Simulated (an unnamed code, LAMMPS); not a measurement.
# Ionic liquid ethylpyridinium methanesulfonate with water at 300 K (87 atoms): cost and accuracy of settings, part 4 of 4

Aim: see how far forces, energy, pressure and gap of ionic liquid ethylpyridinium methanesulfonate with water at 300 K (87 atoms) move when the settings change, and what each change costs. A setting counts as converged where the r.m.s. difference of forces stays under 1 % of the r.m.s. force.

unnamed code; Kohn-Sham DFT, PBE+D4, PAW (set soft_2), plane waves.

The cell: 24 C, 3 N, 45 H, 3 S and 12 O. The network of contacts between molecules at the start is that of the classical potential that made the cell. The density was typed from a rule of thumb and may lie off the real one at this temperature. Only the Γ point is sampled, in a cell whose shortest periodic width is 10 Å.

So far. Step 8 (Support functions high): The refusal is over memory: the job needs 8.74 GiB where 8.00 GiB were allowed. Step 9 (Another setting: basis.ecutwfc = "33.1 Ry"): Forces differ from the reference by 2.7 meV/Å r.m.s., 0.33 % of their size, within a tolerance of 1 %; the energy by -2.0 meV/atom.

## Step 11: What the reference run shows (continued)

Electrostatic potential energy in the ab plane at fractional z = 0.374, with atoms of C and H and S and O within 0.2 Å of it. With pseudopotentials it is smooth inside the atoms' cores, unlike the true potential.

Values in eV, 13 rows by 16 columns, each cell a mean:
```
  5   5   5   6   6   6   6   6   5   5   4   1   3   5   5   5
  3 -14  -1   3   5   6   6   6   6   5   4 -12 -13   4   6   5
  3 -15 -26 -14   1   5   6   6   6   5   5   0   0   5   6   6
  5   1 -15 -16 -16   3   5   5   5   5   5   5   5   5   6   6
  6   5   4   4   4   5   5   5   4   3   5   5   5   5   6   6
  6   6   6   6   6   6   5   4  -5 -10   2   4   4   5   5   6
  5   4   5   6   6   6   5   1 -29 -37  -8  -4 -19   1   6   6
 -7 -18  -7   2   5   6   5   2  -5 -10 -10 -15  -9   3   6   2
-30 -34 -31 -22  -4   5   5   5   5   3 -10 -11   3   5   5  -1
-16 -27 -13  -2   2 -10  -8   3   6   5  -3  -3   4   5   4   1
-36 -20   2   5   5  -6 -31 -30   2   6   5   5   5   4  -1 -11
-23 -10   4   5   6   3 -19 -19   4   6   6   5   4   4   2  -4
  4   5   5   6   6   4  -1   3   6   6   5   4   4   5   5   5
```
Columns run along a (9.7 Å; values clipped at the 3rd and 97th percentile), rows up along b (9.7 Å). Atoms in or near the plane, at fractional coordinates: C at (0.56, 0.49), H at (0.77, 0.46), H at (0.68, 0.31), H at (0.74, 0.86), C at (0.03, 0.16), S at (0.08, 0.33), H at (0.25, 0.73), H at (0.09, 0.84), O at (0.43, 0.16), H at (0.36, 0.23).

Mean Löwdin charges: C -0.18, H +0.24, N +0.10, O -0.80, S +2.37 e (they miss 1.7 % of the electrons, so they add up to more than the cell's charge). The largest share in the top eV of filled states is O p (94 % of the projected weight), and in the lowest eV of empty states C p (79 % of the projected weight).

## Step 12: Distances and neighbours

Bonds and neighbours are counted at the geometry of the runs.

Density 1.19 g/cm³, 10.65 Å³ an atom.

Pair distribution functions g(r), in bins of 0.2 Å:

```csv
r (Å),total,H-H,H-C,H-O,H-N,H-S,C-C
0.90,0.41,0.00,0.00,2.87,0.00,0.00,0.00
1.10,3.39,0.00,11.22,1.30,0.00,0.00,0.00
1.30,0.94,0.00,0.00,0.00,0.00,0.00,8.10
1.50,0.67,0.00,0.00,0.00,0.00,0.00,1.65
1.70,0.76,1.96,0.00,0.96,0.00,0.00,0.00
1.90,0.28,0.83,0.00,0.20,0.70,0.00,0.00
2.10,1.08,0.42,2.39,0.29,6.80,0.00,0.00
2.30,0.88,1.10,0.48,0.37,0.00,4.09,2.07
2.50,1.20,1.66,0.38,0.74,0.41,0.46,1.92
2.70,0.89,1.05,0.38,2.15,1.12,0.35,0.87
2.90,0.67,0.81,0.36,1.56,0.67,0.66,0.16
3.10,0.81,0.98,0.66,1.56,0.00,1.14,0.13
3.30,1.18,0.73,1.91,1.25,2.00,1.24,0.60
3.50,0.90,1.04,0.98,0.96,0.69,1.74,0.42
3.70,0.86,1.01,0.74,0.65,0.61,0.39,1.12
3.90,1.04,0.89,1.10,1.21,0.72,1.40,0.75
4.10,1.04,1.08,0.98,1.30,0.80,1.62,1.00
4.30,0.99,1.00,1.05,0.84,1.03,0.89,0.83
4.50,1.07,1.01,1.04,1.17,0.93,1.22,1.46
4.70,1.03,0.97,1.18,1.17,0.73,0.98,1.09
```

Bonds by pair of elements; cutoffs follow the first minimum of g(r), held within bounds set by covalent radii, and pairs that aren't listed don't count as bonded:

```csv
pair A-B,cutoff (Å),bonds,mean length (Å),spread (Å),shortest (Å),B about A,A about B
H-C,1.34,39,1.09,0.03,1.03,0.867,1.62
H-O,1.21,6,1,0,1,0.133,0.5
C-C,1.85,15,1.41,0.061,1.35,1.25,1.25
C-N,1.79,9,1.4,0.068,1.33,0.375,3
C-S,2.17,3,1.74,0.02,1.72,0.125,1
O-S,1.88,9,1.46,0.018,1.43,0.75,3
```

How many atoms have how many bonded neighbours:

```csv
element,mean,1,2,3,4
C,3.38,0,0,15,9
H,1,45,0,0,0
N,3,0,0,3,0
O,1.25,9,3,0,0
S,4,0,0,0,3
```

Rings of the network by King's shortest-path rule, up to 12 atoms, one path for each pair of neighbours; H, halogens, alkali and alkaline-earth atoms are left out, and the last column divides by all other atoms, bonded or not:

```csv
ring size (atoms),rings,per network atom
6,3,0.071
```

Counting bonds as in the table, 62 % of C atoms have 3, all H atoms have 1, all N atoms have 3 and 75 % of O atoms have 1 bonded neighbour. All rings counted have 6 atoms.

The surroundings of O74, which bears the longest force, nearest first, numbered as they follow in the input and with coordinates relative to it.

```csv
atom,x,y,z,distance (Å),bonds,Löwdin charge (e),Fx,Fy,Fz (eV/Å)
O74,0.00,0.00,0.00,0.00,1,-0.82,-1.60,1.67,2.25
S72,1.09,-0.67,-0.63,1.43,4,2.41,-0.40,-2.73,-1.60
O75,2.11,0.17,-1.21,2.43,1,-0.81,2.22,1.89,-0.15
C71,0.34,-1.36,-2.02,2.45,4,-0.69,-0.30,-2.69,-0.47
O73,1.63,-1.86,0.01,2.47,1,-0.82,0.69,-0.02,1.49
H78,-0.38,-0.68,-2.43,2.56,1,0.22,-0.18,0.62,-1.01
H69,-0.85,1.89,-1.61,2.62,1,0.21,0.11,0.41,-0.80
H14,-2.35,-0.01,1.19,2.63,1,0.24,0.76,-1.28,0.54
H15,-1.44,2.19,0.64,2.70,1,0.22,-0.38,-0.08,0.17
H35,-0.54,1.43,2.30,2.77,1,0.22,0.12,-0.57,-0.18
H76,-0.25,-2.24,-1.64,2.79,1,0.22,0.32,0.53,-0.28
H36,-0.37,-1.10,2.57,2.82,1,0.24,-0.34,-0.36,-0.26
C25,0.24,0.94,2.87,3.03,3,-0.07,-0.29,0.96,0.31
C26,0.29,-0.42,3.07,3.11,3,0.05,0.27,-1.13,0.70
```

The column of bonds counts only the pairs H-C within 1.34 Å, H-O within 1.21 Å, C-C within 1.85 Å, C-N within 1.79 Å, C-S within 2.17 Å, O-S within 1.88 Å; other neighbours, such as metal atoms beside each other in a compound, aren't counted, and periodic images can show an atom twice.

## Step 13: What came out

| Quantity | Value |
| --- | --- |
| free energy per atom | -200.0863 eV/atom |
| pressure | 1.949 GPa |
| r.m.s. force component | 0.8283 eV/Å |
| gap (highest filled to lowest empty level) | 1.957 eV |
| wall time of the 5 DFT runs | 32 s |

What this shows: Tightening the reference moves its forces by 0.62 % with a cutoff of 600 eV, within the tolerance. No finished run tests a denser k-mesh on its own, so convergence there is open. The change to dispersion D3(BJ) moves the forces by 7.4 meV/Å r.m.s. (0.89 %).

In the run with charge +1 (smearing 0.025 eV, spin polarised): the cell holds a total moment of 0.998 μB. In the reference run: between filled and empty levels lie 1.96 eV (at Γ alone); a semilocal functional tends to put such gaps too low. In a disordered cell it changes from sample to sample and from frame to frame. Counting bonds as in the table, 62 % of C atoms have 3, all H atoms have 1, all N atoms have 3 and 75 % of O atoms have 1 bonded neighbour.

What to keep in mind: In the spin-polarised runs the search for a state of lower energy was switched off. The force components of 0.83 eV/Å r.m.s. come partly from thermal motion and partly from the difference between the classical potential and DFT, above all in bond lengths inside molecules. The pressure of 1.9 GPa is that of one thermal frame, in which the classical model's bond lengths enter as well as the volume, without the kinetic term and with the strain of bonds inside molecules. Charged cells carry a uniform neutralising background, with no correction for images.

Wall times in the study that this comes from, which may hold more runs than are used here (H15C8SNO4, 87 atoms), on shared hosts:

| program | run | level | charge | k-mesh | cutoff | hardware | wall time |
| --- | --- | --- | --- | --- | --- | --- | --- |
| unnamed code | SCF and DOS | PBE+D4 | 0 | 1×1×1 | 420 eV | 4 threads of Intel Xeon 6975P-C (Granite Rapids) | 4.9 s |
| unnamed code | SCF and DOS | PBE+D3(BJ) | 0 | 1×1×1 | 420 eV | 4 threads of Intel Xeon 6975P-C (Granite Rapids) | 3.9 s |
| unnamed code | SCF and DOS | PBE+D4, spin-polarised | +1 | 1×1×1 | 420 eV | 4 threads of Intel Xeon 6975P-C (Granite Rapids) | 12 s |
| unnamed code | SCF and DOS | PBE+D4 | 0 | 1×1×1 | 600 eV | 4 threads of Intel Xeon 6975P-C (Granite Rapids) | 6.7 s |
| unnamed code | SCF and DOS | PBE+D4 | 0 | 1×1×1 | 450.3 eV | 4 threads of Intel Xeon 6975P-C (Granite Rapids) | 5.1 s |

[Logs are printed without paths, hosts, clocks, repeated set-up lines and the standing remarks that a program may print on its own settings, such as how far it seeks lower states.]

[Hosts, paths, dates, database ids (printed as entryN), source tags and the programs' standing remarks are cut or masked in the printed files.]
